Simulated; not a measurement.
## Twisted 1T-MgBr2 bilayer, 21.79° (42 atoms): a reference run and its variants

The cell holds 42 atoms: 14 Mg and 28 Br. Cell: a = 10.107 Å, b = 10.107 Å, c = 21.120 Å, α = 90.0°, β = 90.0°, γ = 120.0°. It derives from MgBr2 (1T-MgBr2). 1T-MgBr2 (a = 3.82 Å) under 1T-MgBr2 (a = 3.82 Å), bilayer, commensurate cell of 7 unit cells a layer, twist 21.79 deg; facing planes 3.12 Å apart; 12 Å of vacuum; layers as built, displaced by a Gaussian of 0.01 Å. Regions: layer 1, 21 atoms (7 Mg and 14 Br); layer 2, 21 atoms (7 Mg and 14 Br). Vacuum lies along c.

Geometry: as built.

Reference run: Kohn-Sham DFT, PBE+D3(BJ), PAW (set soft_2), plane waves, cutoff 420 eV, Γ point, fixed occupations.

- r.m.s. force component: 0.1107 eV/Å
- gap (highest filled to lowest empty level): 4.637 eV
- SCF cycles: 7
- time: 3.9 s on 4 threads of AMD EPYC 9R45, shared host

Variants, in no order:
A. cutoff 300 eV
B. cutoff 200 eV
C. functional PBE0+D3(BJ)
D. isolated slab (cell lengthened by the program)
E. functional revPBE+D3(BJ)

Q: Order the variants from the smallest to the largest r.m.s. change of the forces.

A, D, B, E, C.

```csv
variant,"Δ force, r.m.s. (meV/Å)",share of r.m.s. force (%)
A. cutoff 300 eV,0.44,0.398
D. isolated slab (cell lengthened by the program),1.27,1.15
B. cutoff 200 eV,5.59,5.05
E. functional revPBE+D3(BJ),22.4,20.2
C. functional PBE0+D3(BJ),67.0,60.5
```

[Logs are printed without paths, hosts, clocks, repeated set-up lines and the standing remarks that a program may print on its own settings, such as how far it seeks lower states.]

[Hosts, paths, dates, database ids (printed as entryN), source tags and the programs' standing remarks are cut or masked in the printed files.]
